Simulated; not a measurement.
# Cs2NaLiTe2: complex band structure

Aim: relax a made-up compound, Cs2NaLiTe2, and see how good a tunnel barrier it would be. It is built by putting Li for part of the Na in the CsNaTe structure of space group P4/nmm, with the volume rescaled by atomic radii. The parent structure comes from the Materials Project.

Program: an electronic-structure code. Level of theory: r2SCAN DFT, plane waves, PAW files, in the first sound run; inputs show where later runs differ. Results are calculated unless marked as measured.

The structure was built from a prototype and need not be the compound's stable phase.

**1. Starting point**

It takes space group P-4m2 (No. 115, tetragonal). Conventional cell: a = 5.221 Å, b = 5.221 Å, c = 8.445 Å, α = 90.00°, β = 90.00°, γ = 90.00°. Cs has 6 Te at 3.86 to 4.59 Å and 2 Na at 3.91 Å and 2 Li at 3.91 Å and 4 Cs at 4.53 Å nearest. Li has 4 Te at 3.11 Å nearest. Na has 4 Te at 3.11 Å nearest. Te has 2 Li at 3.11 Å and 2 Na at 3.11 Å and 6 Cs at 3.86 to 4.59 Å nearest. It derives from CsNaTe. Li for part of the Na in the CsNaTe structure of space group P4/nmm. Farther neighbours and most contacts between anions are not listed.

**2. Relaxing the new crystal**

The substituted atoms don't fit the parent's cell, so cell and atoms relax together. A small smearing keeps the run stable in case the gap closes on the way.

Contents of input.yaml:

```yaml
crystal:
  lattice:
    - [5.2208954858, 0.0, 0.0]
    - [0.0, 5.2208954858, 0.0]
    - [0.0, 0.0, 8.4452340763]
  atoms:
    - { symbol: Cs, position: [0.5, 0.0, 0.65568028] }
    - { symbol: Cs, position: [0.0, 0.5, 0.34431972] }
    - { symbol: Li, position: [0.5, 0.5, 0.0] }
    - { symbol: Na, position: [0.0, 0.0, 0.0] }
    - { symbol: Te, position: [0.5, 0.0, 0.19912125] }
    - { symbol: Te, position: [0.0, 0.5, 0.80087875] }
kpoints:
  mp_grid: { grid: [4, 4, 4] }
scf:
  occupations: { method: gaussian, width: 0.03 }
hamiltonian:
  xc: r2scan
output:
  forces: true
  stress: true
relax:
  f_tol: 0.02
  max_steps: 60
  cell: {}
```

Launch:

```bash
$ dft run input.yaml --threads 2 --pin off --max-ram 4096MiB --backend cpu --events-out ev --progress --plain --runs-dir out
```

Numbers of over 12 decimals in the logs are rounded to 6 here.

The log of the run:

```text
Engine: dft, x86_64-unknown-linux-gnu
Pseudopotentials: kind: paw
Pseudopotential: Cs, paw, valence charge 9, recommended cutoff 500 eV (meta_gga), Cs.paw
Pseudopotential: Li, paw, valence charge 3, recommended cutoff 500 eV (meta_gga), Li.paw
Pseudopotential: Na, paw, valence charge 9, recommended cutoff 500 eV (meta_gga), Na.paw
Pseudopotential: Te, paw, valence charge 16, recommended cutoff 500 eV (meta_gga), Te.paw
Functional definition: r2SCAN
  parameter k0 = 0.174
  parameter k1 = 0.065
  parameter a1 = 4.9479
  exchange = r2scan_x(k0 = k0, k1 = k1, a1 = a1)
  correlation = r2scan_c
Crystal: 6 atoms, lattice volume = 230.198 Å³
Basis set: ecut = 500 eV, 5875 PW (Γ), exchange–correlation on 160×160×256 points (64 copies of the dense FFT grid, shifted against one another)
Bands: 38, of which v1, the nominal top of the filled ones, is band 31 counted from 1 (30 counted from 0)
Symmetry: 8 space group operations
Space group: P-4m2 (ITA 115), of the structure as read, at distance tolerance 6.1e-5 Å
k-points: 18 of 64 (time reversal used)
Non-local potential: Cs, projectors of the file, l = 0: 3, l = 1: 2, l = 2: 2, l = 3: 2
Non-local potential: Li, projectors of the file, l = 0: 3, l = 1: 2, l = 2: 1
Non-local potential: Na, projectors of the file, l = 0: 3, l = 1: 2, l = 2: 1
Non-local potential: Te, projectors of the file, l = 0: 2, l = 1: 2, l = 2: 2, l = 3: 2
PAW form: soft (Blöchl's): semilocal exchange-correlation on the pseudo side does not see the compensation charge
PAW frozen core: Cs, regenerated for the run's functional (the file was generated under x = pbe(κ = 0.804, μ = 0.219515), c = pbe(β = 0.066725))
PAW frozen core: Na, regenerated for the run's functional (the file was generated under x = pbe(κ = 0.804, μ = 0.219515), c = pbe(β = 0.066725))
PAW frozen core: Te, regenerated for the run's functional (the file was generated under x = pbe(κ = 0.804, μ = 0.219515), c = pbe(β = 0.066725))
PAW one-centre angular grid: Cs, 302 points (default); XC on 160 Gauss nodes
PAW one-centre angular grid: Li, 302 points (default); XC on 327 of its mesh's 2665 points in the sphere
PAW one-centre angular grid: Na, 302 points (default); XC on 339 of its mesh's 2595 points in the sphere
PAW one-centre angular grid: Te, 590 points (default); XC on 160 Gauss nodes
Initial density: superposition of atomic densities (neutral atoms: chi_scale 0, normalization atom), corrected by the library's trained network
Initial wavefunctions: pseudopotential atomic-orbital guess
Functional: x = r2scan, c = r2scan; τ floored in thin density (d = 2e-4 eV/Å³)
SCF iter   1: F=—  HF=-27062.574239 eV  |F-HF|=—  |Δ(HF+E_count)|=         —  Δρ=3.82e-3  dr2=4.10e-2  dr2_τ=2.85e-3  ethr=1.77e-3  ⟨swp⟩=10.6  Hψ=3297  notcnv=0
preconditioner: auto → Resta (q_TF=auto, 2.193 Å⁻¹)  ε∞=2.7  [insulator: Δε(μ)=2.825 eV  Ē_g=9.954 eV  σ=0.030 eV  W_gap=1.00  n_scr=36 (ndim 8)  ℏωp=13.0 eV  f_vac=0.053  D(μ)=0.00/eV (n_scr^D=0)  ε∞_Penn≈2.7]
SCF iter   2: F=—  HF=-27062.625338 eV  |F-HF|=—  |Δ(HF+E_count)|=   5.11e-2  Δρ=1.66e-3  dr2=9.72e-3  dr2_τ=4.39e-4  ethr=6.61e-5  ⟨swp⟩=3.8  Hψ=1576  notcnv=0  defer=40
SCF iter   3: F=—  HF=-27062.624206 eV  |F-HF|=—  |Δ(HF+E_count)|=   1.13e-3  Δρ=4.56e-4  dr2=4.27e-4  dr2_τ=3.61e-5  ethr=1.57e-5  ⟨swp⟩=2.3  Hψ=955  notcnv=0  defer=22
automatic band count: iteration 3 solves 37 bands in place of 38: the levels show a gap, and the empty bands left out lie too high to hold charge; the band table lists the bands solved (type scf.n_extra_bands for more)
SCF iter   4: F=—  HF=-27062.624469 eV  |F-HF|=—  |Δ(HF+E_count)|=   2.62e-4  Δρ=1.64e-4  dr2=5.55e-5  dr2_τ=2.29e-6  ethr=6.88e-7  ⟨swp⟩=3.0  Hψ=1202  notcnv=0  defer=22
SCF iter   5: F=—  HF=-27062.624507 eV  |F-HF|=—  |Δ(HF+E_count)|=   3.80e-5  Δρ=3.88e-5  dr2=3.76e-6  dr2_τ=2.14e-7  ethr=8.95e-8  ⟨swp⟩=3.0  Hψ=1186  notcnv=0  defer=22
SCF iter   6: F=—  HF=-27062.624507 eV  |F-HF|=—  |Δ(HF+E_count)|=   1.93e-7  Δρ=8.47e-6  dr2=2.82e-7  dr2_τ=1.12e-8  ethr=6.06e-9  ⟨swp⟩=2.0  Hψ=1202  notcnv=0  defer=22
SCF iter   7: F=-27062.624507 eV  HF=-27062.624507 eV  |F-HF|=2.16e-9  |Δ(HF+E_count)|=   1.18e-7  Δρ=2.01e-6  dr2=1.13e-8  dr2_τ=9.40e-10  ethr=1.61e-10  ⟨swp⟩=5.0  Hψ=2275  notcnv=0
SCF 1 converged in 7 iterations: F = -27062.624507 eV  dr2 = 1.13e-8
  greatest PAW one-centre occupation: 1.000 electrons in one spin orbital (limit 2), on the Na atom at site 3 (counted from 0), in its partial waves of l = 0
relax step   1: F+E_penalty+E_count = -27062.62450682 eV  Δ(F+E_penalty+E_count) = +0.000e0 eV  max|allowed force component| = 2.933e-1 eV/Å  Δτ_max = 0.0000 Å  P = -0.086 GPa  Ω = 230.198 Å³  (7 SCF iters, dr2 threshold 1.00e-7 eV, accepted)
Crystal: 6 atoms, lattice volume = 230.227 Å³
Basis set: ecut = 500 eV, 5851 PW (Γ), exchange–correlation on 160×160×256 points (64 copies of the dense FFT grid, shifted against one another)
Initial density: handed on by an earlier stage of this run
Initial wavefunctions: those handed on with the density
iter 1 solved again at ethr=4.46e-5 eV; its pass at ethr=3.10e-3 eV (dr2=2.77e-2 eV) is discarded
SCF iter   1: F=—  HF=-27062.579010 eV  |F-HF|=—  |Δ(HF+E_count)|=         —  Δρ=3.39e-3  dr2=2.83e-2  dr2_τ=1.48e-1  ethr=4.46e-5  ⟨swp⟩=2.6  Hψ=3186  notcnv=0
automatic band count: iteration 1 solves 37 bands in place of 38: the levels show a gap, and the empty bands left out lie too high to hold charge; the band table lists the bands solved (type scf.n_extra_bands for more)
preconditioner: auto → Resta (q_TF=auto, 2.192 Å⁻¹)  ε∞=2.8  [insulator: Δε(μ)=2.688 eV  Ē_g=9.772 eV  σ=0.030 eV  W_gap=1.00  n_scr=36 (ndim 8)  ℏωp=12.9 eV  f_vac=0.058  D(μ)=0.00/eV (n_scr^D=0)  ε∞_Penn≈2.8]
SCF iter   2: F=—  HF=-27062.651401 eV  |F-HF|=—  |Δ(HF+E_count)|=   7.24e-2  Δρ=1.93e-3  dr2=6.28e-3  dr2_τ=4.33e-5  ethr=4.46e-5  ⟨swp⟩=3.0  Hψ=1358  notcnv=0
SCF iter   3: F=—  HF=-27062.650757 eV  |F-HF|=—  |Δ(HF+E_count)|=   6.44e-4  Δρ=5.92e-4  dr2=5.86e-4  dr2_τ=7.35e-6  ethr=1.01e-5  ⟨swp⟩=3.0  Hψ=1199  notcnv=0
SCF iter   4: F=—  HF=-27062.650776 eV  |F-HF|=—  |Δ(HF+E_count)|=   1.97e-5  Δρ=7.36e-5  dr2=2.24e-5  dr2_τ=6.11e-7  ethr=9.45e-7  ⟨swp⟩=2.8  Hψ=1158  notcnv=0
SCF iter   5: F=—  HF=-27062.650779 eV  |F-HF|=—  |Δ(HF+E_count)|=   3.03e-6  Δρ=2.54e-5  dr2=1.56e-6  dr2_τ=4.06e-8  ethr=3.61e-8  ⟨swp⟩=2.0  Hψ=1188  notcnv=0
SCF iter   6: F=-27062.650780 eV  HF=-27062.650780 eV  |F-HF|=2.92e-9  |Δ(HF+E_count)|=   1.25e-6  Δρ=4.72e-6  dr2=6.84e-8  dr2_τ=1.17e-9  ethr=9.68e-10  ⟨swp⟩=5.0  Hψ=2352  notcnv=0
SCF 2 converged in 6 iterations: F = -27062.650780 eV  dr2 = 6.84e-8
relax step   2: F+E_penalty+E_count = -27062.65078048 eV  Δ(F+E_penalty+E_count) = -2.627e-2 eV  max|allowed force component| = 5.190e-2 eV/Å  Δτ_max = 0.0956 Å  P = -0.033 GPa  Ω = 230.227 Å³  energy of the carried Pulay correction = -1.125e-6 eV  (6 SCF iters, dr2 threshold 6.00e-7 eV, accepted)
Crystal: 6 atoms, lattice volume = 230.139 Å³
iter 1 solved again at ethr=9.34e-7 eV; its pass at ethr=3.10e-3 eV (dr2=5.79e-4 eV) is discarded
SCF iter   1: F=—  HF=-27062.649581 eV  |F-HF|=—  |Δ(HF+E_count)|=         —  Δρ=3.28e-4  dr2=6.90e-4  dr2_τ=1.30e-3  ethr=9.34e-7  ⟨swp⟩=2.6  Hψ=2870  notcnv=0
automatic band count: iteration 1 solves 36 bands in place of 38: the levels show a gap, and the empty bands left out lie too high to hold charge; the band table lists the bands solved (type scf.n_extra_bands for more)
preconditioner: auto → Resta (q_TF=auto, 2.193 Å⁻¹)  ε∞=2.8  [insulator: Δε(μ)=2.714 eV  Ē_g=9.634 eV  σ=0.030 eV  W_gap=1.00  n_scr=36 (ndim 8)  ℏωp=13.0 eV  f_vac=0.061  D(μ)=0.00/eV (n_scr^D=0)  ε∞_Penn≈2.8]
SCF iter   2: F=—  HF=-27062.651963 eV  |F-HF|=—  |Δ(HF+E_count)|=   2.38e-3  Δρ=1.50e-4  dr2=6.44e-5  dr2_τ=1.92e-6  ethr=9.34e-7  ⟨swp⟩=2.0  Hψ=1026  notcnv=0
SCF iter   3: F=—  HF=-27062.651953 eV  |F-HF|=—  |Δ(HF+E_count)|=   9.21e-6  Δρ=4.55e-5  dr2=4.68e-6  dr2_τ=1.39e-7  ethr=1.04e-7  ⟨swp⟩=2.0  Hψ=864  notcnv=0
SCF iter   4: F=—  HF=-27062.651955 eV  |F-HF|=—  |Δ(HF+E_count)|=   1.53e-6  Δρ=1.00e-5  dr2=4.00e-7  dr2_τ=9.12e-9  ethr=7.54e-9  ⟨swp⟩=2.0  Hψ=936  notcnv=0
SCF iter   5: F=-27062.651955 eV  HF=-27062.651955 eV  |F-HF|=7.25e-9  |Δ(HF+E_count)|=   4.54e-8  Δρ=2.28e-6  dr2=1.78e-8  dr2_τ=2.76e-10  ethr=2.72e-10  ⟨swp⟩=5.0  Hψ=2281  notcnv=0
SCF 3 converged in 5 iterations: F = -27062.651955 eV  dr2 = 1.78e-8
relax step   3: F+E_penalty+E_count = -27062.65195491 eV  Δ(F+E_penalty+E_count) = -1.174e-3 eV  max|allowed force component| = 2.829e-2 eV/Å  Δτ_max = 0.0134 Å  P = -0.016 GPa  Ω = 230.139 Å³  energy of the carried Pulay correction = +2.324e-6 eV  (5 SCF iters, dr2 threshold 1.68e-7 eV, accepted)
[...]
relax step   4: F+E_penalty+E_count = -27062.65248687 eV  Δ(F+E_penalty+E_count) = -5.320e-4 eV  max|allowed force component| = 3.878e-3 eV/Å  Δτ_max = 0.0168 Å  P = +0.005 GPa  Ω = 230.140 Å³  energy of the carried Pulay correction = +2.298e-6 eV  (5 SCF iters, dr2 threshold 5.00e-8 eV, accepted)
Initial wavefunctions: pseudopotential atomic-orbital guess (no wavefunctions were taken with the density)
iter 1 solved again at ethr=2.19e-7 eV; its pass at ethr=3.10e-3 eV (dr2=1.36e-4 eV) is discarded
SCF iter   1: F=—  HF=-27062.652473 eV  |F-HF|=—  |Δ(HF+E_count)|=         —  Δρ=8.05e-6  dr2=4.33e-8  dr2_τ=1.41e-9  ethr=2.19e-7  ⟨swp⟩=3.6  Hψ=5100  notcnv=0
eigensolver tolerance schedule: the retry pair's looser diagonalisation over-reported the residual by 3138.95 of it (diagonalisation noise at 0.29 of the residual, at the tolerance the schedule requests for it); recorded, not acted on — ethr = c·dr2/N_el stays at c = 1.0e-1
preconditioner: auto → Resta (q_TF=auto, 2.193 Å⁻¹)  ε∞=2.7  [insulator: Δε(μ)=2.721 eV  Ē_g=9.965 eV  σ=0.030 eV  W_gap=1.00  n_scr=36 (ndim 8)  ℏωp=13.0 eV  f_vac=0.063  D(μ)=0.00/eV (n_scr^D=0)  ε∞_Penn≈2.7]
SCF iter   2: F=—  HF=-27062.652480 eV  |F-HF|=—  |Δ(HF+E_count)|=   7.32e-6  Δρ=4.11e-6  dr2=1.07e-8  dr2_τ=1.08e-8  ethr=6.98e-11  ⟨swp⟩=3.1  Hψ=1558  notcnv=0
SCF iter   3: F=—  HF=-27062.652480 eV  |F-HF|=—  |Δ(HF+E_count)|=   9.34e-8  Δρ=7.82e-7  dr2=1.40e-9  dr2_τ=2.11e-10  ethr=1.73e-11  ⟨swp⟩=2.0  Hψ=1026  notcnv=0
SCF iter   4: F=-27062.652480 eV  HF=-27062.652480 eV  |F-HF|=4.18e-10  |Δ(HF+E_count)|=   2.03e-9  Δρ=2.83e-7  dr2=5.73e-11  dr2_τ=4.67e-11  ethr=1.00e-12  ⟨swp⟩=4.0  Hψ=3037  notcnv=0
SCF 5 converged in 4 iterations: F = -27062.652480 eV  dr2 = 5.73e-11
relax step   5: F+E_penalty+E_count = -27062.65248007 eV  Δ(F+E_penalty+E_count) = +6.806e-6 eV  max|allowed force component| = 3.973e-3 eV/Å  Δτ_max = 0.0000 Å  P = +0.005 GPa  Ω = 230.140 Å³  stress off target by 2.42e-2 GPa  SCF on the basis re-selected at this cell (its energy is not comparable with the rows above)  (4 SCF iters)
basis re-selected at this cell: Δ(F+E_penalty+E_count) = +6.806e-6 eV, ΔP = +0.000 GPa vs the last step (what re-selecting the basis moved, of the pressure what is left beyond the Pulay correction that the steps carried, after the strain that the cell walked since its last selection, with what the two solves' SCF thresholds leave and, on support functions, any second-order correction that the steps lacked; it is no m [...]
SCF converged after 4 iterations
Free energy (F): -27062.652480 eV
Harris-Foulkes:  -27062.652480 eV  (|F-HF|=4.18e-10)
Internal energy: -27062.652480 eV  (E = F + TS)
E sigma→0 (E₀):  -27062.652480 eV
Fermi energy:    5.550526 eV
--- Per-component energies (eV) ---
  E_band       = -1029.750166
  E_kinetic    = 789.784853
  E_local      = -5686.929577  (includes V_loc(G=0)·N_el)
  E_nonlocal   = -478.514562
  E_hartree    = 2889.311733
  E_xc         = -604.769565
  E_vxc        = -571.335108  (∫ρ·V_xc dr)
  E_paw        = -19850.572426  (= ΣΔE_a)
  E_vpaw       = -894.054246  (= ΣTr[D̂ρ^β])
  E_aug_tail   = -0.000187  (compensation charges beyond the density's cutoff)
  E_vtau       = 32.675180  (kinetic-family band-sum trace: ∫τ·v_τ [+ j·A + Jᵃ·Aᵃ] dr)
  E_ewald      = -4121.605951
  E_core_change = 0.643202  (= ΣΔE_core)
  E_smearing   = -0.000000  (= −TS)
  E_closure    = -0.000000  (closes the sum)
  Σ components = -27062.652480   (vs F -27062.652480, Δ=0.00e0)
--- Forces (eV/Å), atoms counted from 1 ---
  atom   1  Cs    -0.00000000    -0.00000000     0.00222493
  atom   2  Cs     0.00000000     0.00000000    -0.00222493
  atom   3  Li    -0.00000000    -0.00000000     0.00000000
  atom   4  Na     0.00000000     0.00000000    -0.00000000
  atom   5  Te    -0.00000000    -0.00000000    -0.00397325
  atom   6  Te    -0.00000000    -0.00000000     0.00397325
  max |Σ_I F_I| component: 1.73e-17 eV/Å
--- Stress (GPa, compression-positive) ---
        0.019365      -0.000000      -0.000000
       -0.000000       0.019365      -0.000000
       -0.000000      -0.000000      -0.024166
  P = ⅓ Tr σ = 0.0049 GPa (0.049 kbar)
--- Relaxed structure (4 steps of the walk, 4 accepted, 1 SCFs on fresh bases) ---
  F+E_penalty+E_count = -27062.65248007 eV   max|allowed force component| = 3.973e-3 eV/Å   (the final SCF, on the basis selected at the relaxed cell)
  cell:  # Å, volume = 230.1396 Å³
    - [5.216921, 0, -5.149055086123791e-19]
    - [0, 5.216921, 0]
    - [-8.329026235508912e-19, 0, 8.455958]
  atoms:
    - { symbol: Cs, position: [0.5, 0, 0.659004] }
    - { symbol: Cs, position: [1.492064175335839e-19, 0.5, 0.340996] }
    - { symbol: Li, position: [0.5, 0.5, 0.0] }
    - { symbol: Na, position: [0, 0, 0] }
    - { symbol: Te, position: [0.5, 0, 0.188307] }
    - { symbol: Te, position: [-4.855481289109939e-19, 0.5, 0.811693] }
```

Elapsed: 33 s, on 2 threads of Intel Xeon Platinum 8559C (Emerald Rapids), shared host; peak memory 0.95 GiB; 64 s of CPU time.

The steps of the relaxation:

| step | energy less that of the first step (eV) | largest force component (eV/Å) | pressure (GPa) | volume (Å³) |
| --- | --- | --- | --- | --- |
| 1 | 0.0000 | 0.2933 | -0.09 | 230.20 |
| 2 | -0.0263 | 0.0519 | -0.03 | 230.23 |
| 3 | -0.0274 | 0.0283 | -0.02 | 230.14 |
| 4 | -0.0280 | 0.0039 | 0.00 | 230.14 |
| 5* | -0.0280 | 0.0040 | 0.00 | 230.14 |

Relaxation steps marked * repeat the geometry before them on a plane-wave basis chosen anew for their cell, so energy and pressure can jump there.

Forces are held to the 8 operations that the run works with; a distortion that breaks them can't arise in this run.

| conventional cell, symmetrised | before | after | change |
| --- | --- | --- | --- |
| a (Å) | 5.221 | 5.217 | -0.1 % |
| b (Å) | 5.221 | 5.217 | -0.1 % |
| c (Å) | 8.445 | 8.456 | +0.1 % |
| volume (Å³/atom) | 38.37 | 38.36 | -0.0 % |

The atoms that moved most (Å, as changes of fractional coordinates times the final cell):

| atom | dx | dy | dz | length |
| --- | --- | --- | --- | --- |
| Te5 | 0.000 | 0.000 | -0.091 | 0.091 |
| Te6 | 0.000 | 0.000 | 0.091 | 0.091 |
| Cs2 | 0.000 | 0.000 | -0.028 | 0.028 |
| Cs1 | 0.000 | 0.000 | 0.028 | 0.028 |

The relaxed structure:

```cif
data_structure
_symmetry_space_group_name_H-M 'P 1'
_symmetry_Int_Tables_number 1
_cell_length_a 5.2169
_cell_length_b 5.2169
_cell_length_c 8.4560
_cell_angle_alpha 90.000
_cell_angle_beta 90.000
_cell_angle_gamma 90.000
_cell_volume 230.14
loop_
_atom_site_label
_atom_site_type_symbol
_atom_site_fract_x
_atom_site_fract_y
_atom_site_fract_z
_atom_site_occupancy
Cs1 Cs 0.50000 0.00000 0.65900 1
Cs2 Cs 0.00000 0.50000 0.34100 1
Li3 Li 0.50000 0.50000 0.00000 1
Na4 Na 0.00000 0.00000 0.00000 1
Te5 Te 0.50000 0.00000 0.18831 1
Te6 Te 0.00000 0.50000 0.81169 1
```

This step gave:

```yaml
free_energy: -27062.6525 eV
fermi_energy: 5.551 eV
pressure: 0.004854 GPa
```

The largest force component on a free atom ends at 0.0040 eV/Å.

(Continued in part 2 of 3.)

[Logs are printed without paths, hosts, clocks, repeated set-up lines and the standing remarks that a program may print on its own settings, such as how far it seeks lower states.]

[Hosts, paths, dates, database ids (printed as entryN), source tags and the programs' standing remarks are cut or masked in the printed files.]
